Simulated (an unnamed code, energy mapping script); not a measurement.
## NaTiS2 in the alpha-NaFeO2 structure: energy mapping under PBEsol

How strongly do the moments of NaTiS2 in the alpha-NaFeO2 structure couple under PBEsol? The plan is to run several orders and fit a Heisenberg model.

Main program and level: unnamed code; PBEsol; plane waves, collinear spin, no spin–orbit coupling.

### Step 1. The structure

It takes space group R-3m (No. 166, trigonal). Conventional cell: a = 3.651 Å, b = 3.651 Å, c = 19.384 Å, α = 90.00°, β = 90.00°, γ = 120.00°. Nearest to Na lie 6 S at 2.80 Å. Nearest to Ti lie 6 S at 2.52 Å. S has 3 Ti at 2.52 Å and 3 Na at 2.80 Å nearest. alpha-NaFeO2 prototype, lattice guessed from radii. Farther neighbours and most contacts between anions are not listed.

This cell was built for the study (alpha-NaFeO2 prototype, lattice guessed from radii), not taken from an experiment; the compound need not form in this structure.

The cell was relaxed beforehand in the unnamed code under PBE with U = 3 eV on Ti d, ortho-atomic projectors, D3(BJ) dispersion, from parallel moments.

A plain semilocal functional is the cheapest rung. It tends to spread open shells too far.

### Step 2. Order 1: parallel, cell A of 8 atoms

Each cell gets its own parallel run on the same mesh, so that most of the mesh error cancels in the differences.

input.yaml

```yaml
crystal:
  lattice:
    - [-3.651242108, 0.0, 0.0]
    - [0.0, 6.324136842, 0.0]
    - [1.825621054, -1.054022807, -6.461433199]
  atoms:
    - { symbol: Na, position: [0.0, 0.0, 0.0] }
    - { symbol: Na, position: [0.5, 0.5, 0.0] }
    - { symbol: Ti, position: [0.25, 0.75, 0.5], spin: 1.0 }
    - { symbol: Ti, position: [0.75, 0.25, 0.5], spin: 1.0 }
    - { symbol: S, position: [0.642500726, 0.880833576, 0.285001453] }
    - { symbol: S, position: [0.142500726, 0.380833575, 0.285001453] }
    - { symbol: S, position: [0.857499274, 0.619166424, 0.714998547] }
    - { symbol: S, position: [0.357499274, 0.119166424, 0.714998547] }
magnetization:
  spin_polarized: true
kpoints:
  mp_grid: { grid: [7, 4, 7] }
hamiltonian:
  xc: pbesol
scf:
  occupations: { method: fermi_dirac, width: 0.05 }
output:
  eigenvalues: true
```

On the command line:

```
$ dft run input.yaml --threads 4 --pin off --max-ram 8192MiB --backend cpu --events-out ev --progress --plain --runs-dir out
```

Numbers of over 12 decimals in the logs are rounded to 6 here.

What it wrote:

```text
Engine: dft, aarch64-unknown-linux-gnu
Pseudopotentials: kind: paw
Pseudopotential: Na, paw, valence charge 9, recommended cutoff 420 eV (normal), Na.paw
Pseudopotential: Ti, paw, valence charge 12, recommended cutoff 420 eV (normal), Ti.paw
Pseudopotential: S, paw, valence charge 6, recommended cutoff 420 eV (normal), S.paw
Functional definition: PBEsol
  exchange = pbesol_x
  correlation = pbesol_c
Crystal: 8 atoms, lattice volume = 149.201 Å³
Basis set: ecut = 420 eV, 2901 PW (Γ)
Bands: 42, of which v1, the nominal top of the filled ones, is band 33 counted from 1 (32 counted from 0)
Symmetry: 8 space group operations
Space group: R-3m (ITA 166), of the structure as read, at distance tolerance 5.3e-5 Å
Magnetic group: BNS 166.97 (UNI 1327), of the structure as read, at distance tolerance 5.3e-5 Å
k-points: 60 of 196
Non-local potential: Na, projectors of the file, l = 0: 3, l = 1: 2, l = 2: 1
Non-local potential: Ti, projectors of the file, l = 0: 3, l = 1: 2, l = 2: 3, l = 3: 1
Non-local potential: S, projectors of the file, l = 0: 2, l = 1: 2, l = 2: 2
PAW form: soft (Blöchl's): semilocal exchange-correlation on the pseudo side does not see the compensation charge
PAW frozen core: Na, regenerated for the run's functional, and the local potential with it (the file was generated under x = pbe(κ = 0.804, μ = 0.219515), c = pbe(β = 0.066725))
PAW frozen core: Ti, regenerated for the run's functional, and the local potential with it (the file was generated under x = pbe(κ = 0.804, μ = 0.219515), c = pbe(β = 0.066725))
PAW frozen core: S, regenerated for the run's functional, and the local potential with it (the file was generated under x = pbe(κ = 0.804, μ = 0.219515), c = pbe(β = 0.066725))
PAW one-centre angular grid: Na, 110 points (default); XC on 64 Gauss nodes
PAW one-centre angular grid: Ti, 590 points (default); XC on 64 Gauss nodes
PAW one-centre angular grid: S, 110 points (default); XC on 64 Gauss nodes
Initial density: superposition of atomic densities (chi_scale 0.1, normalization cell, long waves kept (reshape's long-wave potential 0.15 eV rms))
Starting moments: Σ|m| = 2 μB on 2 of 8 sites
Initial wavefunctions: pseudopotential atomic-orbital guess
Functional: x = pbesol(κ = 0.804, μ = 0.123457), c = pbesol(β = 0.046)
SCF iter   1: F=—  HF=-11452.109333 eV  |F-HF|=—  |Δ(HF+E_count)|=         —  Δρ=3.47e-2 (↑3.47e-2 ↓2.24e-2)  dr2=5.07e0  dr2_m=3.59e-1  M=0.822 μB ∫|m|=0.922 μB  β_m=0.30  ethr=3.10e-3  ⟨swp⟩=6.5  Hψ=21090  notcnv=0
Mixer restart at iter 1: flushing history
preconditioner: auto → Kerker (q_TF=auto, 2.382 Å⁻¹)  [metal: Δε(μ)=0.004 eV  Ē_g=7.559 eV  σ=0.050 eV  W_gap=0.02  n_scr=40 (ndim 8)  ℏωp=17.7 eV  f_vac=0.000  D(μ)=5.14/eV (n_scr^D=40)]
spin=Collinear: Kerker preconditioning applied to the charge; magnetization (m = ρ↑ − ρ↓) channel mixes plain (no charge-response kernel on spin).
SCF iter   2: F=—  HF=-11451.024773 eV  |F-HF|=—  |Δ(HF+E_count)|=    1.08e0  Δρ=2.31e-2 (↑2.31e-2 ↓1.56e-2)  dr2=2.97e0  dr2_m=1.63e-1  M=0.854 μB ∫|m|=0.946 μB  β_m=0.61  ethr=3.10e-3  ⟨swp⟩=2.4  Hψ=7107  notcnv=0  defer=16
SCF iter   3: F=—  HF=-11449.988401 eV  |F-HF|=—  |Δ(HF+E_count)|=    1.04e0  Δρ=6.60e-3 (↑6.60e-3 ↓4.92e-3)  dr2=2.95e-1  dr2_m=2.05e-2  M=1.207 μB ∫|m|=1.294 μB  β_m=0.80  ethr=3.10e-3  ⟨swp⟩=3.1  Hψ=9516  notcnv=0  defer=16
SCF iter   4: F=—  HF=-11450.163419 eV  |F-HF|=—  |Δ(HF+E_count)|=   1.75e-1  Δρ=5.51e-3 (↑5.51e-3 ↓2.73e-3)  dr2=6.92e-2  dr2_m=1.61e-2  M=1.547 μB ∫|m|=1.674 μB  β_m=0.90  ethr=4.48e-4  ⟨swp⟩=3.0  Hψ=9455  notcnv=0
SCF iter   5: F=—  HF=-11450.212494 eV  |F-HF|=—  |Δ(HF+E_count)|=   4.91e-2  Δρ=1.14e-3 (↑1.14e-3 ↓9.18e-4)  dr2=5.41e-3  dr2_m=4.34e-4  M=1.737 μB ∫|m|=1.919 μB  β_m=0.95  ethr=1.05e-4  ⟨swp⟩=3.0  Hψ=10938  notcnv=0
SCF iter   6: F=—  HF=-11450.212010 eV  |F-HF|=—  |Δ(HF+E_count)|=   4.84e-4  Δρ=3.29e-4 (↑3.29e-4 ↓3.20e-4)  dr2=2.48e-4  dr2_m=9.57e-5  M=1.733 μB ∫|m|=1.921 μB  β_m=0.97  ethr=8.20e-6  ⟨swp⟩=2.0  Hψ=9718  notcnv=0  defer=18
SCF iter   7: F=—  HF=-11450.212068 eV  |F-HF|=—  |Δ(HF+E_count)|=   5.79e-5  Δρ=2.49e-4 (↑2.49e-4 ↓9.41e-5)  dr2=2.25e-4  dr2_m=1.91e-5  M=1.738 μB ∫|m|=1.929 μB  β_m=0.99  ethr=3.76e-7  ⟨swp⟩=2.5  Hψ=8349  notcnv=0  defer=18
SCF iter   8: F=—  HF=-11450.212259 eV  |F-HF|=—  |Δ(HF+E_count)|=   1.91e-4  Δρ=8.75e-5 (↑8.75e-5 ↓4.26e-5)  dr2=3.13e-5  dr2_m=3.09e-6  M=1.736 μB ∫|m|=1.926 μB  β_m=0.99  ethr=3.41e-7  ⟨swp⟩=2.1  Hψ=8599  notcnv=0  defer=18
SCF iter   9: F=—  HF=-11450.212265 eV  |F-HF|=—  |Δ(HF+E_count)|=   5.15e-6  Δρ=4.97e-5 (↑4.97e-5 ↓1.69e-5)  dr2=4.79e-6  dr2_m=1.33e-6  M=1.735 μB ∫|m|=1.925 μB  β_m=0.99  ethr=4.75e-8  ⟨swp⟩=2.0  Hψ=7797  notcnv=0  defer=18
SCF iter  10: F=—  HF=-11450.212265 eV  |F-HF|=—  |Δ(HF+E_count)|=   8.44e-8  Δρ=9.45e-6 (↑9.45e-6 ↓6.08e-6)  dr2=1.64e-7  dr2_m=6.53e-8  M=1.735 μB ∫|m|=1.925 μB  β_m=1.00  ethr=7.25e-9  ⟨swp⟩=2.1  Hψ=8129  notcnv=0  defer=18
SCF iter  11: F=—  HF=-11450.212265 eV  |F-HF|=—  |Δ(HF+E_count)|=   4.61e-9  Δρ=2.08e-6 (↑2.08e-6 ↓1.05e-6)  dr2=1.79e-8  dr2_m=1.91e-9  M=1.735 μB ∫|m|=1.924 μB  β_m=1.00  ethr=2.48e-10  ⟨swp⟩=2.0  Hψ=8825  notcnv=0  defer=18
SCF iter  12: F=—  HF=-11450.212265 eV  |F-HF|=—  |Δ(HF+E_count)|=   2.01e-8  Δρ=1.12e-6 (↑1.12e-6 ↓4.20e-7)  dr2=5.79e-9  dr2_m=2.79e-10  M=1.735 μB ∫|m|=1.924 μB  β_m=1.00  ethr=2.71e-11  ⟨swp⟩=2.1  Hψ=7002  notcnv=0  defer=18
SCF iter  13: F=-11450.212265 eV  HF=-11450.212265 eV  |F-HF|=2.04e-10  |Δ(HF+E_count)|=   3.80e-9  Δρ=3.74e-7 (↑3.74e-7 ↓1.91e-7)  dr2=4.98e-10  dr2_m=2.86e-11  M=1.735 μB ∫|m|=1.924 μB  ethr=8.77e-12  ⟨swp⟩=1.4  Hψ=15045  notcnv=0
SCF 1 converged in 13 iterations: F = -11450.212265 eV  dr2 = 4.98e-10
  greatest PAW one-centre occupation: 0.999 electrons in one spin orbital (limit 2), on the Na atom at site 1 (counted from 0), in its partial waves of l = 0
SCF converged after 13 iterations
Magnetization: 1.7345 μB (33.8673 up, 32.1327 down)
Absolute magnetization: 1.9242 μB (∫|ρ↑−ρ↓|, with the PAW one-centre terms)
Spin contamination: 0.0157 ħ² per cell (⟨S²⟩ above its minimum at these occupations)
Per-site moments (μB) at R_I (Å): [(0.000275328, 1.154635), (0.000275328, 1.154635), (0.656295, 1.041408), (0.656295, 1.041408), (-0.010446, 1.041408), (-0.010446, 1.041408), (-0.010446, 1.041408), (-0.010446, 1.041408)]
Free energy (F): -11450.212265 eV
Harris-Foulkes:  -11450.212265 eV  (|F-HF|=2.04e-10)
Internal energy: -11450.180779 eV  (E = F + TS)
E sigma→0 (E₀):  -11450.196522 eV
Entropy (-TS):   -0.031486 eV (-3.936 meV/atom)
Fermi energy:    8.071866 eV
--- Per-component energies (eV) ---
  E_band       = -795.185669
  E_kinetic    = 1211.826824
  E_local      = -5072.457365  (includes V_loc(G=0)·N_el)
  E_nonlocal   = 363.664417
  E_hartree    = 1916.330765
  E_xc         = -656.763849
  E_vxc        = -694.609387  (∫ρ·V_xc dr)
  E_paw        = -4887.276382  (= ΣΔE_a)
  E_vpaw       = -436.271348  (= ΣTr[D̂ρ^β])
  E_aug_tail   = 0.000231  (compensation charges beyond the density's cutoff)
  E_ewald      = -4326.141372
  E_core_change = 0.635953  (= ΣΔE_core)
  E_smearing   = -0.031486  (= −TS)
  E_closure    = -0.000000  (closes the sum)
  Σ components = -11450.212265   (vs F -11450.212265, Δ=0.00e0)
--- Band table (eV; the first three rows and the last of 120) ---
  k-point 0 ↑: bands = [... 29 lower, 6.1826, 6.6440, 6.6445, 7.5244, 7.7339, 7.7372, 8.1702, 8.5576, ... 5 higher]
  k-point 1 ↑: bands = [... 29 lower, 5.8902, 6.6250, 6.6255, 7.4825, 7.7357, 7.7390, 8.2533, 8.5578, ... 5 higher]
  k-point 2 ↑: bands = [... 29 lower, 5.3056, 6.5828, 6.5832, 7.3793, 7.7394, 7.7427, 8.3622, 8.5580, ... 5 higher]
  k-point 59 ↓: bands = [... 29 lower, 5.0933, 5.3147, 5.3470, 8.0779, 8.1911, 9.2731, 9.2750, 9.5321, ... 5 higher]
```

It took 18 s on 4 threads of Arm Neoverse V1, shared host; peak memory 0.83 GiB; 68 s of CPU time.

Spin moment in the sphere by atom:

```
atom  spin moment in the sphere (μB)
 Na1                           0.000
 Na2                           0.000
 Ti3                           0.656
 Ti4                           0.656
  S5                          -0.010
  S6                          -0.010
  S7                          -0.010
  S8                          -0.010
```

The run ends ferromagnetic.

### Step 3. Run 2 (compensated +−; cell A, 8 atoms)

This order reverses 2 of the 6 neighbours at 6.80 Å, counted for an average magnetic atom.

Changes to input.yaml since step 2:

```diff
@@ -9,3 +9,3 @@
     - { symbol: Ti, position: [0.25, 0.75, 0.5], spin: 1.0 }
-    - { symbol: Ti, position: [0.75, 0.25, 0.5], spin: 1.0 }
+    - { symbol: Ti, position: [0.75, 0.25, 0.5], spin: -1.0 }
     - { symbol: S, position: [0.642500726, 0.880833576, 0.285001453] }
```

What it wrote:

```text
[...]
Crystal: 8 atoms, lattice volume = 149.201 Å³
Basis set: ecut = 420 eV, 2901 PW (Γ)
Bands: 42, of which v1, the nominal top of the filled ones, is band 33 counted from 1 (32 counted from 0)
Symmetry: 4 space group operations
[...]
k-points: 60 of 196
[...]
Starting moments: Σ|m| = 2 μB on 2 of 8 sites
Starting magnetic order: antiferromagnet; a translation exchanges its spin sublattices: spin-degenerate at every k-point
[...]
the translation (0.5, 0.5, 0) carries every atom to within crystal.symmetry.tolerance of an atom of its element with the starting moment reversed, but both spin channels are solved: the dense FFT box has an odd point count along it
SCF iter   1: F=—  HF=-11452.153690 eV  |F-HF|=—  |Δ(HF+E_count)|=         —  Δρ=3.14e-2 (↑3.14e-2 ↓3.14e-2)  dr2=5.12e0  dr2_m=5.36e-1  M=-0.000 μB ∫|m|=0.584 μB  β_m=0.30  ethr=3.10e-3  ⟨swp⟩=6.5  Hψ=21364  notcnv=0
[...]
SCF iter  23: F=-11450.212265 eV  HF=-11450.212265 eV  |F-HF|=6.89e-9  |Δ(HF+E_count)|=   1.85e-9  Δρ=1.28e-6 (↑1.28e-6 ↓2.18e-7)  dr2=7.45e-9  dr2_m=4.16e-10  M=1.735 μB ∫|m|=1.924 μB  ethr=5.33e-12  ⟨swp⟩=2.2  Hψ=9510  notcnv=0
SCF 1 converged in 23 iterations: F = -11450.212265 eV  dr2 = 7.45e-9
[...]
WARN: the starting moments were not kept: 1 of 2 ended reversed and 1 kept their direction, counting a site from 0.1 of the cell's largest site moment. The largest reversed, site 3 (counted from 0, in the order of the report's site_moments_mub), started with -1.0 μB and closes at +6.6e-1 μB in its sphere. The starting moments cancel, and the net magnetisation is 1.8e0 μB in size, over 0.1 of its absolute magnetisatio [...]
SCF converged after 23 iterations
Magnetization: 1.7345 μB (33.8673 up, 32.1327 down)
Absolute magnetization: 1.9242 μB (∫|ρ↑−ρ↓|, with the PAW one-centre terms)
[...]
Per-site moments (μB) at R_I (Å): [(0.000275302, 1.154635), (0.000275302, 1.154635), (0.656311, 1.041408), (0.656286, 1.041408), (-0.010446, 1.041408), (-0.010446, 1.041408), (-0.010446, 1.041408), (-0.010446, 1.041408)]
Free energy (F): -11450.212265 eV
[...]
Internal energy: -11450.180779 eV  (E = F + TS)
E sigma→0 (E₀):  -11450.196522 eV
Entropy (-TS):   -0.031486 eV (-3.936 meV/atom)
Fermi energy:    8.071863 eV
[...]
--- Band table (eV; the first three rows and the last of 120) ---
  k-point 0 ↑: bands = [... 29 lower, 6.1826, 6.6440, 6.6445, 7.5244, 7.7339, 7.7372, 8.1702, 8.5576, ... 5 higher]
  k-point 1 ↑: bands = [... 29 lower, 5.8902, 6.6250, 6.6255, 7.4825, 7.7357, 7.7390, 8.2533, 8.5578, ... 5 higher]
  k-point 2 ↑: bands = [... 29 lower, 5.3056, 6.5828, 6.5832, 7.3793, 7.7394, 7.7427, 8.3622, 8.5580, ... 5 higher]
  k-point 59 ↓: bands = [... 29 lower, 5.0933, 5.3147, 5.3470, 8.0779, 8.1911, 9.2731, 9.2750, 9.5321, ... 5 higher]
```

Wall time 35 s (4 threads); peak memory 0.85 GiB.

Spin moment in the sphere by atom:

(Unchanged from step 2.)

The run ends ferromagnetic, not as typed: a moment turned or collapsed in the SCF or in the program's search for a lower state.

### Step 4. Parallel start in cell B (12 atoms)

The parallel order again, as the reference for this cell.

input.yaml

```yaml
crystal:
  lattice:
    - [1.825621054, -3.162068421, 0.0]
    - [-1.825621054, -1.054022807, -6.461433199]
    - [7.302484216, 6.324136842, 0.0]
  atoms:
    - { symbol: Na, position: [0.0, 0.0, 0.0] }
    - { symbol: Na, position: [0.666666667, 0.0, 0.333333333] }
    - { symbol: Na, position: [0.333333333, 0.0, 0.666666667] }
    - { symbol: Ti, position: [0.833333333, 0.5, 0.666666667], spin: 1.0 }
    - { symbol: Ti, position: [0.5, 0.5, 0.0], spin: 1.0 }
    - { symbol: Ti, position: [0.166666667, 0.5, 0.333333333], spin: 1.0 }
    - { symbol: S, position: [0.920555717, 0.285001453, 0.841111434] }
    - { symbol: S, position: [0.587222384, 0.285001453, 0.174444767] }
    - { symbol: S, position: [0.25388905, 0.285001453, 0.507778101] }
    - { symbol: S, position: [0.74611095, 0.714998547, 0.492221899] }
    - { symbol: S, position: [0.412777616, 0.714998547, 0.825555233] }
    - { symbol: S, position: [0.079444283, 0.714998547, 0.158888566] }
magnetization:
  spin_polarized: true
kpoints:
  mp_grid: { grid: [7, 4, 7] }
hamiltonian:
  xc: pbesol
scf:
  occupations: { method: fermi_dirac, width: 0.05 }
output:
  eigenvalues: true
```

What it wrote:

```text
[...]
Crystal: 12 atoms, lattice volume = 223.801 Å³
Basis set: ecut = 420 eV, 4341 PW (Γ)
Bands: 63, of which v1, the nominal top of the filled ones, is band 50 counted from 1 (49 counted from 0)
Symmetry: 12 space group operations
[...]
k-points: 60 of 196
[...]
Starting moments: Σ|m| = 3 μB on 3 of 12 sites
[...]
k-point 0 ↑: bands = [... 46 lower, 6.6437, 6.6439, 7.5519, 7.5519, 7.7337, 7.7383, 8.1688, 8.5279, ... 9 higher]
  k-point 1 ↑: bands = [... 46 lower, 6.4532, 6.5646, 7.4427, 7.6541, 7.7861, 7.8075, 8.1973, 8.4939, ... 9 higher]
  k-point 2 ↑: bands = [... 46 lower, 6.2396, 6.3782, 7.3423, 7.7409, 7.8400, 7.9751, 8.2781, 8.4279, ... 9 higher]
  k-point 59 ↓: bands = [... 46 lower, 5.1541, 5.5523, 8.1126, 8.3061, 8.6437, 8.8886, 9.2422, 9.2490, ... 9 higher]
[key lines of the parts left out:]
SCF converged after 13 iterations
Magnetization: 2.5979 μB (50.7989 up, 48.2011 down)
Free energy (F): -17175.320237 eV
Fermi energy:    8.068705 eV
```

The job ended after 45 s (4 threads; peak memory 1.5 GiB).

The run ends ferromagnetic. For each magnetic atom its energy differs from the parallel run of the first cell by -0.77 meV, an error that one common reference would have brought in.

### Step 5. Uncompensated ++− start in cell B (12 atoms)

This order reverses 2.67 of the 6 neighbours at 6.80 Å, counted for an average magnetic atom.

Changes to input.yaml since step 4:

```diff
@@ -11,3 +11,3 @@
     - { symbol: Ti, position: [0.5, 0.5, 0.0], spin: 1.0 }
-    - { symbol: Ti, position: [0.166666667, 0.5, 0.333333333], spin: 1.0 }
+    - { symbol: Ti, position: [0.166666667, 0.5, 0.333333333], spin: -1.0 }
     - { symbol: S, position: [0.920555717, 0.285001453, 0.841111434] }
```

What it wrote:

```text
[...]
Crystal: 12 atoms, lattice volume = 223.801 Å³
Basis set: ecut = 420 eV, 4341 PW (Γ)
Bands: 63, of which v1, the nominal top of the filled ones, is band 50 counted from 1 (49 counted from 0)
Symmetry: 4 space group operations
[...]
k-points: 60 of 196
[...]
Starting moments: Σ|m| = 3 μB on 3 of 12 sites
[...]
k-point 0 ↑: bands = [... 46 lower, 6.6437, 6.6439, 7.5519, 7.5519, 7.7338, 7.7383, 8.1689, 8.5280, ... 9 higher]
  k-point 1 ↑: bands = [... 46 lower, 6.4532, 6.5646, 7.4427, 7.6541, 7.7862, 7.8075, 8.1973, 8.4940, ... 9 higher]
  k-point 2 ↑: bands = [... 46 lower, 6.2396, 6.3782, 7.3423, 7.7409, 7.8400, 7.9751, 8.2782, 8.4280, ... 9 higher]
  k-point 59 ↓: bands = [... 46 lower, 5.1541, 5.5523, 8.1127, 8.3062, 8.6437, 8.8887, 9.2423, 9.2490, ... 9 higher]
[key lines of the parts left out:]
SCF converged after 18 iterations
Magnetization: 2.5979 μB (50.7989 up, 48.2011 down)
Free energy (F): -17175.320237 eV
Fermi energy:    8.068735 eV
```

Wall time 61 s (4 threads); peak memory 1.5 GiB; 4 min of CPU time.

The run ends ferromagnetic, not as typed: a moment turned or collapsed in the SCF or in the program's search for a lower state.

### Step 6. Run 5 (parallel; cell C, 8 atoms)

A new cell needs its own zero of energy.

input.yaml

```yaml
crystal:
  lattice:
    - [1.825621054, -3.162068421, 0.0]
    - [3.651242108, 0.0, 0.0]
    - [1.825621054, -1.054022807, 12.922866398]
  atoms:
    - { symbol: Na, position: [0.0, 0.0, 0.0] }
    - { symbol: Na, position: [0.5, 0.5, 0.5] }
    - { symbol: Ti, position: [0.75, 0.75, 0.75], spin: 1.0 }
    - { symbol: Ti, position: [0.25, 0.25, 0.25], spin: 1.0 }
    - { symbol: S, position: [0.880833576, 0.880833576, 0.357499274] }
    - { symbol: S, position: [0.380833575, 0.380833575, 0.857499274] }
    - { symbol: S, position: [0.619166424, 0.619166424, 0.142500726] }
    - { symbol: S, position: [0.119166424, 0.119166424, 0.642500727] }
magnetization:
  spin_polarized: true
kpoints:
  mp_grid: { grid: [8, 8, 8] }
hamiltonian:
  xc: pbesol
scf:
  occupations: { method: fermi_dirac, width: 0.05 }
output:
  eigenvalues: true
```

What it wrote:

```text
[...]
Crystal: 8 atoms, lattice volume = 149.201 Å³
Basis set: ecut = 420 eV, 2863 PW (Γ)
Bands: 42, of which v1, the nominal top of the filled ones, is band 33 counted from 1 (32 counted from 0)
Symmetry: 24 space group operations
[...]
k-points: 65 of 512
[...]
Starting moments: Σ|m| = 2 μB on 2 of 8 sites
[...]
k-point 0 ↑: bands = [... 29 lower, 6.5439, 6.6434, 6.6434, 7.7399, 7.7399, 7.7485, 7.7485, 8.1729, ... 5 higher]
  k-point 1 ↑: bands = [... 29 lower, 6.5476, 6.6395, 6.6395, 7.7403, 7.7403, 7.7482, 7.7482, 8.1925, ... 5 higher]
  k-point 2 ↑: bands = [... 29 lower, 6.5582, 6.6286, 6.6286, 7.7413, 7.7413, 7.7474, 7.7474, 8.2402, ... 5 higher]
  k-point 64 ↓: bands = [... 29 lower, 4.7444, 4.8547, 5.0125, 8.7040, 8.8805, 9.2741, 9.2934, 9.3167, ... 5 higher]
[key lines of the parts left out:]
SCF converged after 12 iterations
Magnetization: 1.7043 μB (33.8521 up, 32.1479 down)
Free energy (F): -11450.213421 eV
Fermi energy:    8.077939 eV
```

It took 20 s on 4 threads; peak memory 0.86 GiB.

The run ends ferromagnetic. For each magnetic atom its energy differs from the parallel run of the first cell by -0.20 meV, an error that one common reference would have brought in.

[end of part 1 of 2]

[Logs and program files are shortened in this print: banners, set-up blocks, solver, clock and traceback lines can be left out without a mark of their own.]

[Logs are printed without paths, hosts, clocks, repeated set-up lines and the standing remarks that a program may print on its own settings, such as how far it seeks lower states.]

[Hosts, paths, dates, database ids (printed as entryN), source tags and the programs' standing remarks are cut or masked in the printed files.]

[Where a cell is said to come from a database of computed structures, the database is the Materials Project.]
